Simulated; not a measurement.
## Simulated STM of Fe(100)-(3x1)-N, hollow site: cost of one run

Plane-wave DFT, PBE-D3(BJ), built-in PAW; Tersoff-Hamann images. The cell holds 16 atoms.

Input file input.yaml:

```yaml
crystal:
  lattice:
    - [8.61, 0.0, 0.0]
    - [0.0, 2.87, 0.0]
    - [0.0, 0.0, 23.24]
  atoms:
    - { symbol: Fe, position: [1.7e-09, 0.0, 0.3657487091], spin: 2.5 }
    - { symbol: Fe, position: [0.3333333317, 0.0, 0.3657487091], spin: 2.5 }
    - { symbol: Fe, position: [0.6666666667, 0.0, 0.3657487091], spin: 2.5 }
    - { symbol: Fe, position: [0.1666666667, 0.5, 0.4274956971], spin: 2.5 }
    - { symbol: Fe, position: [0.5000000017, 0.5, 0.4274956971], spin: 2.5 }
    - { symbol: Fe, position: [0.8333333317, 0.5, 0.4274956971], spin: 2.5 }
    - { symbol: Fe, position: [-0.0040853075, 0.0, 0.4905012781], spin: 2.5 }
    - { symbol: Fe, position: [0.3374186408, 0.0, 0.4905012781], spin: 2.5 }
    - { symbol: Fe, position: [0.6666666667, 0.0, 0.4908933112], spin: 2.5 }
    - { symbol: Fe, position: [0.1666666667, 0.5, 0.5443807609], spin: 2.5 }
    - { symbol: Fe, position: [0.4989654716, 0.5, 0.553394527], spin: 2.5 }
    - { symbol: Fe, position: [0.8343678618, 0.5, 0.553394527], spin: 2.5 }
    - { symbol: Fe, position: [0.015490984, 0.0, 0.612013303], spin: 2.5 }
    - { symbol: Fe, position: [0.3178423494, 0.0, 0.612013303], spin: 2.5 }
    - { symbol: Fe, position: [0.6666666667, 0.0, 0.6115390385], spin: 2.5 }
    - { symbol: "N", position: [0.1666666667, 0.5, 0.6248981204] }
magnetization:
  spin_polarized: true
kpoints:
  mp_grid: { grid: [2, 5, 1] }
hamiltonian:
  xc: pbe
  dispersion: d3bj
scf:
  occupations: { method: fermi_dirac, width: 0.05 }
  convergence: { dr2_threshold: 1.0e-09 }
  n_extra_bands: 31
efield:
  axis: 3
  dipole_correction: true
  ramp_position: 0.97
  ramp_width: 0.06
output:
  band_densities: [{ e_range: [-1.0, 0] }, { e_range: [0, 1.0] }]
  write_potential: true
  write_density: true
  volumetric_format: npy
```

Launch:

```console
$ dft run input.yaml --threads 8 --pin off --max-ram 12288MiB --backend cpu --events-out ev --progress --plain --runs-dir out
```

The cutoff in use is 420 eV. For reference, a run of the same kind (16 atoms, 55 k-points, 154 bands, 11,221 plane waves and two spins; 19 SCF cycles) took 13 min and 10 GiB on the same hardware.

Q: Estimate wall time and peak memory on 8 threads of Arm Neoverse V2, shared host.

A cutoff of 420 eV is a sphere of radius 10.5 Å⁻¹, so a cell of 574 Å³ holds about V·G³/6π² = 11,223 plane waves. Symmetry cuts the 2×5×1 mesh from 10 to 6 points. The run has 6 k-points, 154 bands, 11,221 plane waves and two spins. Taking the work of a cycle as k-points × spins × bands × plane waves, that is 0.11 times the reference, or 83 s at the reference's 19 cycles. The run needed 18 SCF cycles, which makes it about 79 s. One copy of the wavefunctions takes 0.31 GiB at 16 bytes a coefficient, against 2.8 GiB in the reference; grids, projectors and work arrays come on top. Measured: about 71 s, with a peak of 3.8 GiB. The estimate holds within 25 %.

[Logs are printed without paths, hosts, clocks, repeated set-up lines and the standing remarks that a program may print on its own settings, such as how far it seeks lower states.]

[Hosts, paths, dates, database ids (printed as entryN), source tags and the programs' standing remarks are cut or masked in the printed files.]
